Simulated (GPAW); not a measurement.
# Screening of a field by 1T-SrI2 monolayer

Aim: the dipole that a field along the normal induces in 1T-SrI2 monolayer.

Calculated with GPAW 26.7.0; GPAW, PAW setups; layer in a repeated cell with vacuum, relaxation of atoms and in-plane cell, in the first sound run; inputs show where later runs differ.

### 1. The structure

The cell holds 3 atoms: 2 I and 1 Sr. Cell: a = 4.522 Å, b = 4.522 Å, c = 17.912 Å, α = 90.0°, β = 90.0°, γ = 120.0°. Vacuum lies along c.

### 2. Relaxation

Forces are removed first; all later runs use this geometry.

run.py reads:

```python
import json
import numpy as np
from ase import Atoms
from ase.filters import FrechetCellFilter
from ase.optimize import BFGS
from gpaw import GPAW, PW

slab = Atoms(
    ['I', 'Sr', 'I'],
    positions=[
        [2.26118, 1.30549, 7.00000],
        [0.00000, 0.00000, 8.95618],
        [-0.00000, 2.61099, 10.91236]],
    cell=[[4.52236, 0.0, 0.0], [-2.26118, 3.91648, 0.0], [0.0, 0.0, 17.9124]],
    pbc=[True, True, True])

slab.calc = GPAW(mode=PW(600), xc='PBE', kpts={'size': (9, 9, 1), 'gamma': True},
                 occupations={'name': 'fermi-dirac', 'width': 0.05}, nbands='160%',
                 convergence={'density': 1e-05}, maxiter=200,
                 symmetry={'tolerance': 1e-3}, txt='slab.txt')
result = {}
# The in-plane cell is free; stress needs a cell that repeats along all three vectors
path = []
opt = BFGS(FrechetCellFilter(slab, mask=[1, 1, 0, 0, 0, 1]), maxstep=0.2)
opt.attach(lambda: path.append((slab.get_potential_energy(), slab.positions.tolist(), slab.get_forces().tolist())))
result['relaxed'] = bool(opt.run(fmax=0.02, steps=45))
result['path'] = path
result['cell'] = slab.cell.tolist()
print('in-plane lattice', slab.cell.cellpar().round(4)[[0, 1, 5]])
energy = slab.get_potential_energy()
fermi = slab.calc.get_fermi_level()
v = slab.calc.get_electrostatic_potential().mean((0, 1)) - fermi
n = slab.calc.get_pseudo_density().mean((0, 1))
L = slab.cell[2, 2]
z = np.arange(len(v)) * L / len(v)
low, high = slab.positions[:, 2].min(), slab.positions[:, 2].max()
below, above = np.interp([low - 4.8, high + 4.8], z, v)
slopes = [np.interp(x, z, np.gradient(v, z)) for x in (low - 4.8, high + 4.8)]
eps = np.array([[slab.calc.get_eigenvalues(k, s) for k in range(len(slab.calc.get_ibz_k_points()))]
                for s in range(slab.calc.get_number_of_spins())]) - fermi
top, bottom = eps[eps < 0].max(), eps[eps > 0].min()
dipole = slab.get_dipole_moment()[2]
print(f'energy {energy:.4f} eV, Fermi level {fermi:.4f} eV, dipole {dipole:.5f} e A')
print(f'potential 4.8 A off the faces, from the Fermi level: lower {below:.4f} eV, upper {above:.4f} eV')
print(f'slope of the potential there: lower {slopes[0]:.5f}, upper {slopes[1]:.5f} eV/A')
print(f'nearest levels on the mesh: {top:.4f} and {bottom:.4f} eV')
print('magnetic moment', round(slab.get_magnetic_moment(), 3))
result.update(energy=energy, fermi=fermi, dipole=dipole, below=below, above=above, slopes=slopes, edges=[top, bottom],
              z=z.tolist(), v=v.tolist(), n=n.tolist(), positions=slab.positions.tolist(),
              forces=slab.get_forces(apply_constraint=False).tolist(), moments=slab.get_magnetic_moments().tolist())
json.dump(result, open('result.json', 'w'))
```

Run with:

```
$ OMP_NUM_THREADS=1 OPENBLAS_NUM_THREADS=1 python run.py
```

What it wrote:

```text
Step          Energy          fmax
BFGS:    0       -9.758764        0.528460
BFGS:    1       -9.766515        0.491782
BFGS:    2       -9.821379        0.244580
BFGS:    3       -9.823919        0.257789
BFGS:    4       -9.831367        0.264570
BFGS:    5       -9.841782        0.232668
BFGS:    6       -9.855070        0.145936
BFGS:    7       -9.861773        0.065128
BFGS:    8       -9.862602        0.011749
in-plane lattice [  4.8458   4.8458 120.    ]
energy -9.8626 eV, Fermi level -1.7725 eV, dipole -0.00039 e A
potential 4.8 A off the faces, from the Fermi level: lower 4.8215 eV, upper 4.8227 eV
slope of the potential there: lower -0.00038, upper -0.00016 eV/A
nearest levels on the mesh: -2.0919 and 2.3007 eV
magnetic moment 0.0
```

Run time: 10 min. Hardware: 1 thread of Intel Xeon Platinum 8259CL at 2.50GHz (Skylake/Cascade Lake), shared host; peak memory 0.45 GiB.

This step gave:

```yaml
dipole_along_the_normal: -3.90e-4 e·Å
levels_nearest_the_fermi_level_on_the_mesh: -2.092, 2.301 eV from the Fermi level
```

Electrostatic potential energy of an electron (without an applied field's), less the Fermi level, planar mean against z:

| z (Å) | electrostatic potential energy of an electron (without an applied field's), less the Fermi level, planar mean (eV) |
| --- | --- |
| 0.0 | 4.82 |
| 0.5 | 4.82 |
| 1.0 | 4.82 |
| 1.5 | 4.82 |
| 2.0 | 4.82 |
| 2.5 | 4.82 |
| 3.0 | 4.82 |
| 3.5 | 4.82 |
| 4.0 | 4.82 |
| 4.5 | 4.81 |
| 5.0 | 4.75 |
| 5.5 | 4.52 |
| 6.0 | 3.52 |
| 6.5 | -0.389 |
| 7.0 | -8.83 |
| 7.5 | -7.19 |
| 8.0 | -2.05 |
| 8.5 | -4.73 |
| 9.0 | -8.66 |
| 9.5 | -3.76 |
| 10.0 | -2.40 |
| 10.5 | -8.44 |
| 11.0 | -7.49 |
| 11.5 | 0.688 |
| 12.0 | 3.82 |
| 12.5 | 4.59 |
| 13.0 | 4.77 |
| 13.5 | 4.81 |
| 14.0 | 4.82 |
| 14.5 | 4.82 |
| 15.0 | 4.82 |
| 15.5 | 4.82 |
| 16.0 | 4.82 |
| 16.5 | 4.82 |
| 17.0 | 4.82 |
| 17.5 | 4.82 |

The pseudo valence density, planar mean oscillates, so the rows of the table below give means over windows of 1.11 Å about each position, cut where the curve ends. Its maxima inside the range that stand out by 2 % of the span (Å: e/Å³): 6.7: 0.193, 7.7: 0.218, 8.9: 0.386, 10.2: 0.218, 11.3: 0.193. Its minima: 7.2: 0.0980, 8.0: 0.192, 9.9: 0.192, 10.7: 0.0980.

Pseudo valence density, planar mean against z; means over each step:

z (Å), pseudo valence density, planar mean (e/Å³) and a bar:
```
     2.77      0.000 
     3.88      0.000 
     4.99      0.005 #
     6.10      0.090 ##########
     7.21      0.160 #################
     8.32      0.250 ###########################
     9.43      0.275 ##############################
    10.54      0.163 ##################
    11.65      0.112 ############
    12.76      0.008 #
    13.87      0.000 
    14.98      0.000
```

The relaxation lowered the energy of the cell by 0.104 eV (energies extrapolated to zero smearing; the optimiser's log prints free energies). The largest force left on a free atom is 5.5e-4 eV/Å.

### 3. The slab's potential

With the geometry fixed, the planar mean of the potential gives the vacuum level on each side.

This step: GPAW, PAW setups; slab in vacuum (GPAW 26.7.0).

The cell differs from the one that the last finished run ended in (c 17.912 → 17.579 Å).

run.py, as its differences from that of step 2:

```diff
@@ -3,4 +3,2 @@
 from ase import Atoms
-from ase.filters import FrechetCellFilter
-from ase.optimize import BFGS
 from gpaw import GPAW, PW
@@ -10,21 +8,14 @@
     positions=[
-        [2.26118, 1.30549, 7.00000],
-        [0.00000, 0.00000, 8.95618],
-        [-0.00000, 2.61099, 10.91236]],
-    cell=[[4.52236, 0.0, 0.0], [-2.26118, 3.91648, 0.0], [0.0, 0.0, 17.9124]],
-    pbc=[True, True, True])
+        [2.42292, 1.39887, 7.00000],
+        [0.00000, 0.00000, 8.78937],
+        [0.00000, 2.79775, 10.57873]],
+    cell=[[4.84584, -0.0, 0.0], [-2.42292, 4.19663, 0.0], [0.0, 0.0, 17.5787]],
+    pbc=[True, True, False])
 
-slab.calc = GPAW(mode=PW(600), xc='PBE', kpts={'size': (9, 9, 1), 'gamma': True},
+slab.calc = GPAW(mode=PW(400), xc='PBE', kpts={'size': (9, 9, 1), 'gamma': True},
                  occupations={'name': 'fermi-dirac', 'width': 0.05}, nbands='160%',
                  convergence={'density': 1e-05}, maxiter=200,
+                 poissonsolver={'dipolelayer': 'xy'},
                  symmetry={'tolerance': 1e-3}, txt='slab.txt')
 result = {}
-# The in-plane cell is free; stress needs a cell that repeats along all three vectors
-path = []
-opt = BFGS(FrechetCellFilter(slab, mask=[1, 1, 0, 0, 0, 1]), maxstep=0.2)
-opt.attach(lambda: path.append((slab.get_potential_energy(), slab.positions.tolist(), slab.get_forces().tolist())))
-result['relaxed'] = bool(opt.run(fmax=0.02, steps=45))
-result['path'] = path
-result['cell'] = slab.cell.tolist()
-print('in-plane lattice', slab.cell.cellpar().round(4)[[0, 1, 5]])
 energy = slab.get_potential_energy()
```

What it wrote:

```text
energy -9.8444 eV, Fermi level -1.3763 eV, dipole 0.00061 e A
potential 4.8 A off the faces, from the Fermi level: lower 4.4857 eV, upper 4.4817 eV
slope of the potential there: lower -0.00010, upper 0.00010 eV/A
nearest levels on the mesh: -2.4302 and 1.9618 eV
magnetic moment 0.0
```

It took 45 s on 1 thread; peak memory 0.24 GiB.

This step gave:

* dipole along the normal: 6.06e-4 e·Å
* levels nearest the Fermi level on the mesh: -2.430, 1.962 eV from the Fermi level
* upper work function: 4.482 eV
* lower work function: 4.486 eV
* upper ionisation energy: 6.912 eV

The electrostatic potential energy of an electron (without an applied field's), less the Fermi level, planar mean by z:

| z (Å) | electrostatic potential energy of an electron (without an applied field's), less the Fermi level, planar mean (eV) |
| --- | --- |
| 0 | 4.48 |
| 1 | 4.49 |
| 2 | 4.49 |
| 3 | 4.49 |
| 4 | 4.48 |
| 5 | 4.38 |
| 6 | 2.38 |
| 7 | -10.4 |
| 8 | -2.45 |
| 9 | -7.96 |
| 10 | -4.16 |
| 11 | -4.76 |
| 12 | 3.86 |
| 13 | 4.45 |
| 14 | 4.48 |
| 15 | 4.48 |
| 16 | 4.48 |
| 17 | 4.48 |

The pseudo valence density, planar mean by z:

| z (Å) | pseudo valence density, planar mean (e/Å³) |
| --- | --- |
| 0.00 | -5.4e-7 |
| 0.42 | -5.4e-7 |
| 0.84 | -5.2e-7 |
| 1.46 | 6.7e-7 |
| 1.88 | 1.0e-6 |
| 2.30 | 2.2e-6 |
| 2.72 | 6.4e-6 |
| 3.35 | 3.8e-5 |
| 3.77 | 1.4e-4 |
| 4.19 | 4.8e-4 |
| 4.60 | 0.00165 |
| 5.23 | 0.0107 |
| 5.65 | 0.0355 |
| 6.07 | 0.104 |
| 6.49 | 0.193 |
| 7.12 | 0.116 |
| 7.53 | 0.218 |
| 7.95 | 0.191 |
| 8.37 | 0.274 |
| 9.00 | 0.352 |
| 9.42 | 0.215 |
| 9.84 | 0.201 |
| 10.25 | 0.187 |
| 10.88 | 0.167 |
| 11.30 | 0.157 |
| 11.72 | 0.0624 |
| 12.14 | 0.0196 |
| 12.77 | 0.00308 |
| 13.18 | 8.9e-4 |
| 13.60 | 2.6e-4 |
| 14.02 | 7.3e-5 |
| 14.65 | 1.1e-5 |
| 15.07 | 2.7e-6 |
| 15.49 | 4.0e-7 |
| 15.90 | 0 |
| 16.53 | 5.8e-7 |
| 16.95 | 5.6e-7 |
| 17.37 | 5.6e-7 |

The layer is gapped, so the Fermi level lies somewhere inside the gap, set by smearing and numerics, and these work functions are no property of the material; the band edges below the vacuum level are. The potential is flat to 1.0e-4 eV/Å where it is read, so the vacuum is wide enough.

### 4. In a field

A uniform field along the normal polarises the slab; the atoms stay fixed, so this is the electronic response alone.

run.py, as its differences from that of step 3:

```diff
@@ -4,2 +4,3 @@
 from gpaw import GPAW, PW
+from gpaw.external import ConstantElectricField
 
@@ -18,2 +19,3 @@
                  poissonsolver={'dipolelayer': 'xy'},
+                 external=ConstantElectricField(-0.2, [0, 0, 1]),
                  symmetry={'tolerance': 1e-3}, txt='slab.txt')
```

What it wrote:

```text
energy -9.8554 eV, Fermi level -1.7309 eV, dipole -0.11066 e A
potential 4.8 A off the faces, from the Fermi level: lower 4.3468 eV, upper 5.3317 eV
slope of the potential there: lower -0.00006, upper 0.00016 eV/A
nearest levels on the mesh: -2.0681 and 2.3132 eV
magnetic moment 0.0
```

The job ended after 1.9 min (1 thread; peak memory 0.34 GiB).

Numbers from this step:

* dipole along the normal: -0.1107 e·Å
* levels nearest the Fermi level on the mesh: -2.068, 2.313 eV from the Fermi level
* potential below the slab, the applied field's own ramp left out: 4.347 eV from the Fermi level
* potential above the slab, the applied field's own ramp left out: 5.332 eV from the Fermi level

Table of electrostatic potential energy of an electron (without an applied field's), less the Fermi level, planar mean by z:

| z (Å) | electrostatic potential energy of an electron (without an applied field's), less the Fermi level, planar mean (eV) |
| --- | --- |
| 0.0 | 4.84 |
| 0.5 | 4.35 |
| 1.0 | 4.35 |
| 1.5 | 4.35 |
| 2.0 | 4.35 |
| 2.5 | 4.35 |
| 3.0 | 4.35 |
| 3.5 | 4.35 |
| 4.0 | 4.34 |
| 4.5 | 4.33 |
| 5.0 | 4.25 |
| 5.5 | 3.88 |
| 6.0 | 2.31 |
| 6.5 | -3.32 |
| 7.0 | -10.4 |
| 7.5 | -4.95 |
| 8.0 | -2.21 |
| 8.5 | -6.77 |
| 9.0 | -7.58 |
| 9.5 | -2.32 |
| 10.0 | -3.62 |
| 10.5 | -9.66 |
| 11.0 | -4.06 |
| 11.5 | 2.64 |
| 12.0 | 4.68 |
| 12.5 | 5.18 |
| 13.0 | 5.30 |
| 13.5 | 5.32 |
| 14.0 | 5.33 |
| 14.5 | 5.33 |
| 15.0 | 5.33 |
| 15.5 | 5.33 |
| 16.0 | 5.33 |
| 16.5 | 5.33 |
| 17.0 | 5.33 |

Force by atom:

| atom | x (eV/Å) | y (eV/Å) | z (eV/Å) | size |
| --- | --- | --- | --- | --- |
| I1 | 0.000 | 0.000 | 0.050 | 0.050 |
| Sr2 | 0.000 | 0.000 | -0.103 | 0.103 |
| I3 | 0.000 | 0.000 | 0.053 | 0.053 |

The dipole is now -0.111 e Å, against 6.1e-4 in the run without a field.

### 5. In a field

run.py, as its differences from that of step 4:

```diff
@@ -19,3 +19,3 @@
                  poissonsolver={'dipolelayer': 'xy'},
-                 external=ConstantElectricField(-0.2, [0, 0, 1]),
+                 external=ConstantElectricField(-0.1, [0, 0, 1]),
                  symmetry={'tolerance': 1e-3}, txt='slab.txt')
```

What it wrote:

```text
energy -9.8471 eV, Fermi level -1.7446 eV, dipole -0.05531 e A
potential 4.8 A off the faces, from the Fermi level: lower 4.6061 eV, upper 5.0984 eV
slope of the potential there: lower -0.00008, upper 0.00013 eV/A
nearest levels on the mesh: -2.0600 and 2.3293 eV
magnetic moment 0.0
```

Run time: 1.7 min. Hardware: 1 thread; peak memory 0.34 GiB.

Numbers from this step:

| Item | Value |
| --- | --- |
| dipole along the normal | -0.05531 e·Å |
| levels nearest the Fermi level on the mesh | -2.060, 2.329 eV from the Fermi level |
| potential below the slab, the applied field's own ramp left out | 4.606 eV from the Fermi level |
| potential above the slab, the applied field's own ramp left out | 5.098 eV from the Fermi level |

Electrostatic potential energy of an electron (without an applied field's), less the Fermi level, planar mean against z:

z (Å), electrostatic potential energy of an electron (without an applied field's), less the Fermi level, planar mean (eV) and a bar from the least value:
```
        0        4.9 ##############################
        1        4.6 #############################
        2        4.6 #############################
        3        4.6 #############################
        4        4.6 #############################
        5        4.5 #############################
        6        2.5 #########################
        7      -10.2 
        8       -2.1 ################
        9       -7.6 #####
       10       -3.7 #############
       11       -4.2 ############
       12        4.5 #############################
       13        5.1 ##############################
       14        5.1 ##############################
       15        5.1 ##############################
       16        5.1 ##############################
       17        5.1 ##############################
```

Force by atom:

| atom | x (eV/Å) | y (eV/Å) | z (eV/Å) | size |
| --- | --- | --- | --- | --- |
| I1 | 0.0000 | 0.0000 | 0.0258 | 0.0258 |
| Sr2 | 0.0000 | 0.0000 | -0.0513 | 0.0513 |
| I3 | 0.0000 | 0.0000 | 0.0256 | 0.0256 |

The dipole is now -0.0553 e Å, against 6.1e-4 in the run without a field.

### 6. Field on

run.py, as its differences from that of step 5:

```diff
@@ -19,3 +19,3 @@
                  poissonsolver={'dipolelayer': 'xy'},
-                 external=ConstantElectricField(-0.1, [0, 0, 1]),
+                 external=ConstantElectricField(-0.05, [0, 0, 1]),
                  symmetry={'tolerance': 1e-3}, txt='slab.txt')
```

What it wrote:

```text
energy -9.8451 eV, Fermi level -1.7504 eV, dipole -0.02766 e A
potential 4.8 A off the faces, from the Fermi level: lower 4.7347 eV, upper 4.9809 eV
slope of the potential there: lower -0.00009, upper 0.00011 eV/A
nearest levels on the mesh: -2.0556 and 2.3357 eV
magnetic moment 0.0
```

It took 2 min on 1 thread; peak memory 0.34 GiB.

Electrostatic potential energy of an electron (without an applied field's), less the Fermi level, planar mean against z:

z (Å), electrostatic potential energy of an electron (without an applied field's), less the Fermi level, planar mean (eV) and a bar from the least value:
```
        0        4.9 ##############################
        1        4.7 ##############################
        2        4.7 ##############################
        3        4.7 ##############################
        4        4.7 ##############################
        5        4.6 #############################
        6        2.6 #########################
        7      -10.1 
        8       -2.1 ################
        9       -7.6 #####
       10       -3.7 #############
       11       -4.3 ############
       12        4.4 #############################
       13        4.9 ##############################
       14        5.0 ##############################
       15        5.0 ##############################
       16        5.0 ##############################
       17        5.0 ##############################
```

### 7. In a field

run.py, as its differences from that of step 6:

```diff
@@ -19,3 +19,3 @@
                  poissonsolver={'dipolelayer': 'xy'},
-                 external=ConstantElectricField(-0.05, [0, 0, 1]),
+                 external=ConstantElectricField(0.05, [0, 0, 1]),
                  symmetry={'tolerance': 1e-3}, txt='slab.txt')
```

What it wrote:

```text
energy -9.8451 eV, Fermi level -1.7503 eV, dipole 0.02767 e A
potential 4.8 A off the faces, from the Fermi level: lower 4.9809 eV, upper 4.7346 eV
slope of the potential there: lower -0.00011, upper 0.00009 eV/A
nearest levels on the mesh: -2.0557 and 2.3356 eV
magnetic moment 0.0
```

Run time: 1.9 min. Hardware: 1 thread; peak memory 0.34 GiB.

Table of electrostatic potential energy of an electron (without an applied field's), less the Fermi level, planar mean by z:

| z (Å) | electrostatic potential energy of an electron (without an applied field's), less the Fermi level, planar mean (eV) |
| --- | --- |
| 0 | 4.86 |
| 1 | 4.98 |
| 2 | 4.98 |
| 3 | 4.98 |
| 4 | 4.97 |
| 5 | 4.87 |
| 6 | 2.86 |
| 7 | -9.99 |
| 8 | -2.05 |
| 9 | -7.60 |
| 10 | -3.83 |
| 11 | -4.47 |
| 12 | 4.12 |
| 13 | 4.70 |
| 14 | 4.73 |
| 15 | 4.73 |
| 16 | 4.73 |
| 17 | 4.73 |

### 8. Field on

run.py, as its differences from that of step 7:

```diff
@@ -19,3 +19,3 @@
                  poissonsolver={'dipolelayer': 'xy'},
-                 external=ConstantElectricField(0.05, [0, 0, 1]),
+                 external=ConstantElectricField(0.1, [0, 0, 1]),
                  symmetry={'tolerance': 1e-3}, txt='slab.txt')
```

What it wrote:

```text
energy -9.8471 eV, Fermi level -1.7444 eV, dipole 0.05532 e A
potential 4.8 A off the faces, from the Fermi level: lower 5.0982 eV, upper 4.6058 eV
slope of the potential there: lower -0.00013, upper 0.00008 eV/A
nearest levels on the mesh: -2.0602 and 2.3291 eV
magnetic moment 0.0
```

It took 1.9 min on 1 thread; peak memory 0.34 GiB.

The electrostatic potential energy of an electron (without an applied field's), less the Fermi level, planar mean by z:

| z (Å) | electrostatic potential energy of an electron (without an applied field's), less the Fermi level, planar mean (eV) |
| --- | --- |
| 0.0 | 4.85 |
| 0.5 | 5.10 |
| 1.0 | 5.10 |
| 1.5 | 5.10 |
| 2.0 | 5.10 |
| 2.5 | 5.10 |
| 3.0 | 5.10 |
| 3.5 | 5.10 |
| 4.0 | 5.09 |
| 4.5 | 5.07 |
| 5.0 | 4.98 |
| 5.5 | 4.59 |
| 6.0 | 2.96 |
| 6.5 | -2.77 |
| 7.0 | -9.93 |
| 7.5 | -4.65 |
| 8.0 | -2.03 |
| 8.5 | -6.69 |
| 9.0 | -7.61 |
| 9.5 | -2.46 |
| 10.0 | -3.88 |
| 10.5 | -10.0 |
| 11.0 | -4.56 |
| 11.5 | 2.03 |
| 12.0 | 4.00 |
| 12.5 | 4.47 |
| 13.0 | 4.58 |
| 13.5 | 4.60 |
| 14.0 | 4.60 |
| 14.5 | 4.61 |
| 15.0 | 4.61 |
| 15.5 | 4.61 |
| 16.0 | 4.61 |
| 16.5 | 4.61 |
| 17.0 | 4.61 |

The dipole is now 0.0553 e Å, against 6.1e-4 in the run without a field.

(Part 1 of 2 ends here.)

[Logs are printed without paths, hosts, clocks, repeated set-up lines and the standing remarks that a program may print on its own settings, such as how far it seeks lower states.]

[Hosts, paths, dates, database ids (printed as entryN), source tags and the programs' standing remarks are cut or masked in the printed files.]
